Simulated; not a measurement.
# Random alloy of the tetragonal HfO2 with Si on Hf sites line, x = 0.1875 (96 atoms) under strain, part 2 of 4

How stiff is random alloy of the tetragonal HfO2 with Si on Hf sites line, x = 0.1875 (96 atoms), and how do its levels respond to strain?

Kohn-Sham DFT, RPBE, PAW (set soft_2), plane waves.

The cell: 26 Hf, 64 O and 6 Si. The Brillouin zone is sampled at Γ only. The levels lack spin–orbit coupling.

So far. Step 2 (Single point at the start): The r.m.s. force at the start is 1.00 eV/Å. Step 3 (Cell and atoms relaxed): The relaxation converged after 19 steps, with a largest force component of 0.0071 eV/Å.

**4. Single point at the relaxed geometry**

One more single point at the end of the walk gives the fuller output and checks the residual forces.

File input.yaml:

```yaml
crystal:
  lattice:
    - [10.03648, 0.0626, -0.00298]
    - [0.0626, 10.28166, 0.08583]
    - [-0.00307, 0.08842, 10.75604]
  atoms:
    - { symbol: Hf, position: [0.22965, 0.36685, 0.13412] }
    - { symbol: Hf, position: [0.24484, 0.10571, 0.37842] }
    - { symbol: O, position: [0.08775, 0.019, 0.06775] }
    - { symbol: O, position: [0.13779, 0.95135, 0.30263] }
    - { symbol: O, position: [0.37961, 0.96955, 0.44645] }
    - { symbol: O, position: [0.35106, 0.01574, 0.19667] }
    [... 84 atom lines left out ...]
    - { symbol: Hf, position: [0.52925, 0.63601, 0.63318] }
    - { symbol: Hf, position: [0.51477, 0.90034, 0.859] }
    - { symbol: O, position: [0.88782, 0.777, 0.55797] }
    - { symbol: O, position: [0.8822, 0.73518, 0.80939] }
    - { symbol: O, position: [0.62556, 0.7546, 0.97422] }
    - { symbol: O, position: [0.62873, 0.79256, 0.71178] }
kpoints:
  mp_grid: { grid: [1, 1, 1] }
hamiltonian:
  xc: rpbe
scf:
  occupations: { method: fixed }
output:
  forces: true
  stress: true
  populations: intrinsic
  dos:
    method: { smearing: { sigma: 0.15 } }
    de: 0.1
    projected: { site_lists: { Hf: [Hf], O: [O], Si: [Si] } }
  eigenvalues: true
  write_density: true
  write_potential: true
  volumetric_format: npy
```

On the command line:

```bash
$ dft run input.yaml --threads 4 --pin off --max-ram 8192MiB --backend cpu --events-out ev --progress --plain --runs-dir out
```

Numbers of over 12 decimals in the logs are rounded to 6 here.

What it wrote:

```text
[...]
Crystal: 96 atoms, lattice volume = 1109.815 Å³
Basis set: ecut = 420 eV, 21653 PW (Γ), exchange–correlation on 144×144×144 points (8 copies of the dense FFT grid, shifted against one another)
Bands: 651, of which v1, the nominal top of the filled ones, is band 542 counted from 1 (541 counted from 0)
Symmetry: 1 space group operations
[...]
k-points: 1
[...]
SCF iter   1: F=—  HF=-449488.973930 eV  |F-HF|=—  |Δ(HF+E_count)|=         —  Δρ=5.40e-3  dr2=3.36e-1  ethr=1.77e-3  ⟨swp⟩=5.0  Hψ=2132  notcnv=0  defer=105
[...]
SCF iter  11: F=-449488.949278 eV  HF=-449488.949278 eV  |F-HF|=1.23e-8  |Δ(HF+E_count)|=   4.42e-9  Δρ=1.89e-6  dr2=4.21e-8  ethr=9.23e-12  ⟨swp⟩=8.0  Hψ=4233  notcnv=0
SCF 1 converged in 11 iterations: F = -449488.949278 eV  dr2 = 4.21e-8
[...]
SCF converged after 11 iterations
Free energy (F): -449488.949278 eV
[...]
Internal energy: -449488.949278 eV  (E = F + TS)
E sigma→0 (E₀):  -449488.949278 eV
Fermi energy:    12.497694 eV
[...]
--- Forces (eV/Å), atoms counted from 1 ---
  atom   1  Hf    -0.00016122     0.00192255    -0.00059494
  atom   2  Hf     0.00130213    -0.00193304    -0.00109587
  atom   3  O     -0.00071350     0.00063284     0.00010983
  atom   4  O     -0.00056407     0.00061974     0.00142291
  atom   5  O     -0.00293246     0.00444352     0.00086185
  atom   6  O      0.00182024     0.00079490    -0.00180528
  atom   7  Si    -0.00064454    -0.00112454    -0.00013467
  atom   8  Hf    -0.00181765     0.00076073     0.00230866
  atom   9  O     -0.00057754     0.00009460     0.00132672
  atom  10  O     -0.00076873    -0.00055576     0.00069068
  atom  11  O      0.00030564     0.00078568     0.00074550
  atom  12  O     -0.00024969     0.00141745    -0.00025457
  atom  13  Hf     0.00405910     0.00215761     0.00068607
  atom  14  Si    -0.00099630     0.00224244     0.00094436
[...]
atom  95  O      0.00031211     0.00150320    -0.00193517
  atom  96  O     -0.00062268     0.00196664     0.00039631
  max |Σ_I F_I| component: 9.20e-5 eV/Å
--- Stress (GPa, compression-positive) ---
       -0.000829      -0.002196      -0.001046
       -0.002196       0.001616       0.005498
       -0.001045       0.005498       0.006379
  P = ⅓ Tr σ = 0.0024 GPa (0.024 kbar)
--- Band table (eV) ---
[...]
--- intrinsic populations: 96 sites ---
  site symbol       q [e]
     0     Hf     24.4690
     1     Hf     24.4788
     2      O      6.8060
[...]
95      O      6.7110
  spilling = 0.000000 (of n_electrons = 1084.000000)
```

Elapsed: 47 s, on 4 threads of Arm Neoverse V2, shared host; peak memory 2 GiB.

Numbers from this run:

```yaml
free_energy: -449488.9493 eV
free_energy_per_atom: -4682.1766 eV/atom
scf_cycles: 11
pressure: 0.002389 GPa
r_m_s_force_component: 0.00166 eV/Å
longest_force: 0.00761 eV/Å
fermi_energy: 12.5 eV
spacing_of_highest_filled_and_lowest_empty_level: 4.428 eV
```

Intrinsic-atomic-orbital charges by element and coordination:

```csv
element,coordination,atoms,mean charge (e),spread,least,most
Hf,all,26,1.49,0.0332,1.43,1.54
Hf,6,3,1.47,0.0169,1.44,1.48
Hf,7,14,1.48,0.0316,1.43,1.53
Hf,8,9,1.52,0.026,1.45,1.54
O,all,64,-0.760,0.055,-0.866,-0.684
O,2,2,-0.818,0.0122,-0.830,-0.806
O,3,40,-0.75,0.0576,-0.866,-0.684
O,4,22,-0.774,0.0457,-0.845,-0.703
Si,all,6,1.64,0.0092,1.63,1.65
```

States in the cell by windows of 1 eV, zero at the Fermi level; the larger projections on atomic orbitals stand beside the total:

```csv
from (eV),to (eV),total,O p,Hf d,Hf f,O s
-18,-17,29.9,0.2,1.5,0.1,22.8
-17,-16,73.3,0.3,7.3,0.4,59.7
-16,-15,13.8,0.0,1.3,0.1,11.7
-15,-12,0.0,0.0,0.0,0.0,0.0
-12,-11,19.1,0.0,0.0,19.1,0.0
-11,-10,326.6,1.0,0.1,325.1,0.3
-10,-9,18.3,0.1,0.0,18.2,0.0
-9,-8,0.0,0.0,0.0,0.0,0.0
-8,-7,0.1,0.0,0.0,0.0,0.0
-7,-6,11.6,7.4,0.8,0.1,1.0
-6,-5,7.9,5.6,1.1,0.0,0.1
-5,-4,56.1,40.4,9.6,0.1,0.7
-4,-3,73.1,55.6,12.6,0.2,0.9
-3,-2,73.5,60.5,8.9,0.2,0.9
-2,-1,84.9,74.6,7.1,0.3,0.7
-1,0,72.9,67.9,3.2,0.2,0.3
0,1,3.9,3.7,0.1,0.0,0.0
1,4,0.0,0.0,0.0,0.0,0.0
4,5,23.4,2.2,19.1,0.0,0.6
```

With fixed occupations the program's Fermi level is the highest filled level; weight inside the gap is the broadening of levels at its edges.

Between -26 and -18 eV lie 11 more states.

The stored curve holds about 876 of the 1084 electrons; the rest, give or take the few that broadening carries across the Fermi level, lie in deeper levels below its range.

The levels nearest the highest filled one (over half full), pooled over k-points and spins:

| level less the highest filled one (eV) | occupation |
| --- | --- |
| -0.189 | 2 |
| -0.168 | 2 |
| -0.101 | 2 |
| -0.0762 | 2 |
| -0.0203 | 2 |
| 0 | 2 |
| 4.43 | 0 |
| 4.49 | 0 |
| 4.55 | 0 |
| 4.61 | 0 |
| 4.66 | 0 |
| 4.70 | 0 |

Valence density in the ab plane at fractional z = 0.378, with atoms of Hf and Si within 0.2 Å of it. It is the smooth field of the valence electrons, not physical close to the nuclei.

Ten steps, logarithmic in the rise over the least value, from '_' (0 e/Å³) to '@' (26 e/Å³), each cell a mean:
```
::....::::::..__..::----::..____........__________..::--
**==::::::..______..::::::----::......____________--**##
@@**::....__________..::++####**::..____________..==%%@@
%%++::..______________--##@@@@##==..__________....==##@@
++--......____________::**%%%%##--..________..::::::==++
....::::::..__________..--==++--::....____....::::......
__..::--::......____________......::................____
__....::::--++++--..____________....::--++++--..________
______..--**%%%%##--______________..--##%%%%**--..______
________--##@@@@%%==..______________==##@@@@##--......__
________::++##%%**--..______________::**##%%++::::::....
______....::----::..::::..________....::----::....::....
::....::::....__..::------..............________....::::
**==::::::..______..::----::....::::..____________::++##
@@**--....__________..::::..........____________..==%%@@
%%**::______________......____......__________..::==##@@
**--..______________..........::::....______..::::::==**
..........________..........::----::..____..::::::::....
____....................____..::--::::..::::..::....____
______....--++++==..__________......--++****--..________
________::**@@@@##--______________..==%%@@@@**::________
________--##@@@@%%==..____________..==%%@@@@**::________
________::++####**--....____________::++****==....______
____......::----::::::::..________......::::..__________
```
Columns run along a (10.0 Å), rows up along b (10.3 Å). Atoms in or near the plane, at fractional coordinates: Hf at (0.24, 0.11), Hf at (0.98, 0.37), Hf at (0.24, 0.60), Hf at (0.73, 0.11), Si at (0.49, 0.35), Hf at (0.74, 0.60), Hf at (0.49, 0.84).

Electrostatic potential energy in the ab plane at fractional z = 0.378, with atoms of Hf and Si within 0.2 Å of it. With pseudopotentials it is smooth inside the atoms' cores, unlike the true potential.

Ten even steps from '_' (-28 eV) to '@' (18 eV), each cell a mean:
```
**##%%%%%%@@%%%%@@%%####%%%%%%%%@@@@@@@@@@%%@@@@%%%%**++
..==##%%@@@@@@@@@@@@%%%%**++++**%%@@@@@@@@@@@@@@%%++::__
__..**%%@@@@@@@@@@@@%%**::____::++%%@@@@@@@@@@@@##--____
__::**%%@@@@@@@@@@@@%%++________==##@@@@@@@@@@@@##==____
--++%%@@@@@@@@@@@@@@%%**..____..==%%@@@@@@@@@@@@%%##==::
##%%%%%%@@@@@@@@@@@@@@##++----==##%%@@@@@@@@@@@@@@%%%%##
@@@@%%##%%%%####%%%%@@@@%%####%%%%@@%%%%####%%@@@@@@@@@@
@@@@@@%%##++----++##%%@@@@@@@@@@@@%%##==----++##@@@@@@@@
@@@@@@%%++..____..==##@@@@@@@@@@@@%%++..____..++%%@@@@@@
@@@@@@%%++________--##@@@@@@@@@@@@##==________==%%@@@@@@
@@@@@@%%**::____..++%%@@@@@@@@@@@@%%++::____::**%%@@@@@@
@@@@@@@@%%**++==**%%%%@@@@@@@@@@@@@@%%**====**%%%%@@@@@@
**##%%@@@@@@%%%%%%@@%%**%%%%%%@@@@@@@@%%%%%%%%%%%%%%##**
..==##%%@@@@@@@@@@@@%%##**====**%%@@@@@@@@@@@@@@%%**::..
__..**%%@@@@@@@@@@@@@@##::____::##@@@@@@@@@@@@@@##--____
__..**%%@@@@@@@@@@@@@@**..______**@@@@@@@@@@@@@@##==____
::==##@@@@@@@@@@@@@@@@##==....--##@@@@@@@@@@@@@@%%**--..
##%%%%@@@@@@@@@@@@@@@@@@%%######**%%@@@@@@@@@@%%%%%%##**
@@@@@@@@@@%%####%%%%@@@@@@@@@@%%%%%%%%##**##%%%%@@@@@@@@
@@@@@@@@##==::::==##%%@@@@@@@@@@@@%%**::....==##@@@@@@@@
@@@@@@%%++..______==##@@@@@@@@@@@@##--______..**%%@@@@@@
@@@@@@%%++____..__--##@@@@@@@@@@@@##--______..**%%@@@@@@
@@@@@@%%**--____::++%%@@@@@@@@@@@@%%**::....==##@@@@@@@@
%%@@@@@@%%##++++**%%%%@@@@@@@@@@@@@@%%##****##%%@@@@@@%%
```
Columns run along a (10.0 Å; values clipped at the 3rd and 97th percentile), rows up along b (10.3 Å). Atoms in or near the plane, at fractional coordinates: Hf at (0.24, 0.11), Hf at (0.98, 0.37), Hf at (0.24, 0.60), Hf at (0.73, 0.11), Si at (0.49, 0.35), Hf at (0.74, 0.60), Hf at (0.49, 0.84).

Between filled and empty levels lie 4.43 eV at Γ alone; the mesh holds the band edges only if they fold onto it, so the gap at this level can be narrower or closed. Mean intrinsic-atomic-orbital charges: Hf +1.49, O -0.76, Si +1.64 e. The largest share in the top eV of filled states is O p (94 % of the projected weight), and in the lowest eV of empty states Hf d (83 % of the projected weight).

**5. Volume -3 %**

The relaxed cell is scaled evenly and the atoms are relaxed again; the stress at the end gives one point of P(V).

input.yaml, the sections that differ from step 4:

```yaml
crystal:
  lattice:
    - [9.93509, 0.06197, -0.00295]
    - [0.06197, 10.1778, 0.08496]
    - [-0.00304, 0.08753, 10.64739]
  atoms:
    [... the 96 atom lines of step 4 ...]
output:
  forces: true
  eigenvalues: true
  stress: true
relax:
  f_tol: 0.05
  max_steps: 70
# kpoints, hamiltonian, scf: as in step 4
```

What it wrote:

```text
Warning: output.stress: scf.convergence.dr2_threshold = 1e-7 eV (the SCF's general default) is looser than the 9.6e-9 eV advised for a printed stress (1e-10 eV for each atom of the cell: 96). What an SCF threshold leaves in a stress goes as its square root, and in the free energy as the threshold itself, and one threshold admits the most on a small cell: [...]
[...]
Crystal: 96 atoms, lattice volume = 1076.521 Å³
Basis set: ecut = 420 eV, 21041 PW (Γ), exchange–correlation on 144×144×144 points (8 copies of the dense FFT grid, shifted against one another)
Bands: 651, of which v1, the nominal top of the filled ones, is band 542 counted from 1 (541 counted from 0)
Symmetry: 1 space group operations
[...]
k-points: 1
[...]
SCF iter   1: F=—  HF=-449488.257479 eV  |F-HF|=—  |Δ(HF+E_count)|=         —  Δρ=5.40e-3  dr2=3.29e-1  ethr=1.77e-3  ⟨swp⟩=5.0  Hψ=2145  notcnv=0  defer=105
[...]
SCF iter   6: F=—  HF=-449488.237504 eV  |F-HF|=—  |Δ(HF+E_count)|=   2.39e-4  Δρ=5.67e-5  dr2=3.96e-5  ethr=3.56e-8  ⟨swp⟩=2.0  Hψ=1077  notcnv=0  defer=107
SCF iter   7: F=-449488.237574 eV  HF=-449488.237570 eV  |F-HF|=3.76e-6  |Δ(HF+E_count)|=   6.68e-5  Δρ=4.06e-5  dr2=1.62e-5  ethr=3.65e-9  ⟨swp⟩=12.0  Hψ=2831  notcnv=0
SCF 1 converged in 7 iterations: F = -449488.237574 eV  dr2 = 1.62e-5
[...]
relax step   1: F+E_penalty+E_count = -449488.23757417 eV  Δ(F+E_penalty+E_count) = +0.000e0 eV  max|allowed force component| = 4.453e-1 eV/Å  Δτ_max = 0.0000 Å  (7 SCF iters, dr2 threshold 6.25e-5 eV, accepted)
[...]
relax step   2: F+E_penalty+E_count = -449488.36061982 eV  Δ(F+E_penalty+E_count) = -1.230e-1 eV  max|allowed force component| = 2.794e-1 eV/Å  Δτ_max = 0.0419 Å  (6 SCF iters, dr2 threshold 1.24e-5 eV, accepted)
[...]
relax step   3: F+E_penalty+E_count = -449488.41719375 eV  Δ(F+E_penalty+E_count) = -5.657e-2 eV  max|allowed force component| = 1.682e-1 eV/Å  Δτ_max = 0.0228 Å  (6 SCF iters, dr2 threshold 4.88e-6 eV, accepted)
relax step   4: F+E_penalty+E_count = -449488.36638130 eV  Δ(F+E_penalty+E_count) = +5.081e-2 eV  max|allowed force component| = 2.658e-1 eV/Å  Δτ_max = 0.2000 Å  (7 SCF iters, dr2 threshold 1.02e-5 eV, rejected (line search))
relax step   5: F+E_penalty+E_count = -449488.44811282 eV  Δ(F+E_penalty+E_count) = -3.092e-2 eV  max|allowed force component| = 1.418e-1 eV/Å  Δτ_max = 0.0940 Å  (9 SCF iters, accepted)
relax step   6: F+E_penalty+E_count = -449488.46136930 eV  Δ(F+E_penalty+E_count) = -1.326e-2 eV  max|allowed force component| = 2.896e-2 eV/Å  Δτ_max = 0.0599 Å  (7 SCF iters, dr2 threshold 7.29e-6 eV, accepted)
[...]
relax step   7: F+E_penalty+E_count = -449488.46136951 eV  Δ(F+E_penalty+E_count) = -2.131e-7 eV  max|allowed force component| = 2.894e-2 eV/Å  Δτ_max = 0.0000 Å  (3 SCF iters, accepted)
SCF converged after 3 iterations
Free energy (F): -449488.461370 eV
[...]
Internal energy: -449488.461370 eV  (E = F + TS)
E sigma→0 (E₀):  -449488.461370 eV
Fermi energy:    13.076754 eV
[...]
Σ components = -449488.461370   (vs F -449488.461370, Δ=0.00e0)
--- Forces (eV/Å), atoms counted from 1 ---
  atom   1  Hf    -0.02848047    -0.01546639    -0.01183181
  atom   2  Hf    -0.01555230    -0.00080149    -0.01035641
  atom   3  O      0.00967258    -0.00028346     0.01476337
  atom   4  O      0.01652163    -0.00401067     0.00934351
[...]
atom  96  O     -0.00674820    -0.00968763    -0.00270557
  max |Σ_I F_I| component: 2.06e-4 eV/Å
--- Stress (GPa, compression-positive) ---
        5.303905      -0.239958      -0.092700
       -0.239958       5.339587      -0.329183
       -0.092699      -0.329182       4.333771
  P = ⅓ Tr σ = 4.9924 GPa (49.924 kbar)
--- Band table (eV) ---
[...]
--- Relaxed structure (7 steps of the walk, 6 accepted, 0 SCFs on fresh bases) ---
  F+E_penalty+E_count = -449488.46136951 eV   max|allowed force component| = 2.894e-2 eV/Å
  atoms:
    - { symbol: Hf, position: [0.232777, 0.369178, 0.132525] }
    - { symbol: Hf, position: [0.245670, 0.109124, 0.375393] }
    - { symbol: O, position: [0.090411, 0.022308, 0.061779] }
    - { symbol: O, position: [0.137352, 0.954349, 0.297476] }
[...]
- { symbol: O, position: [0.629896, 0.788638, 0.718262] }
```

The job ended after 2.9 min (4 threads; peak memory 2 GiB).

The program notes that the SCF threshold is loose for the stress.

The relaxation converged after 7 steps, 0.224 eV below its start, with a largest force component of 0.029 eV/Å.

Volume -3 %: the energy stands 0.488 eV above that of the reference, at a pressure of 4.99 GPa.

**6. Volume +3 %**

The relaxed cell is scaled to another volume.

Input and log are left out; they have the form of those shown for this kind of step.

Wall time 3.4 min (4 threads of Arm Neoverse V2, shared host); peak memory 2.1 GiB; 13 min of CPU time.

The relaxation converged after 7 steps, 0.302 eV below its start, with a largest force component of 0.023 eV/Å.

Volume +3 %: the energy stands 0.343 eV above that of the reference, at a pressure of -2.76 GPa.

**7. Volume -6 %**

The relaxed cell is scaled to another volume.

Input and log are left out; they have the form of those shown for this kind of step.

It took 2.8 min on 4 threads of Arm Neoverse V2, shared host; peak memory 2 GiB.

The relaxation converged after 7 steps, 0.889 eV below its start, with a largest force component of 0.024 eV/Å.

Volume -6 %: the energy stands 2.15 eV above that of the reference, at a pressure of 11.0 GPa.

(Continued in part 3 of 4.)

[Logs are printed without paths, hosts, clocks, repeated set-up lines and the standing remarks that a program may print on its own settings, such as how far it seeks lower states.]

[Hosts, paths, dates, database ids (printed as entryN), source tags and the programs' standing remarks are cut or masked in the printed files.]
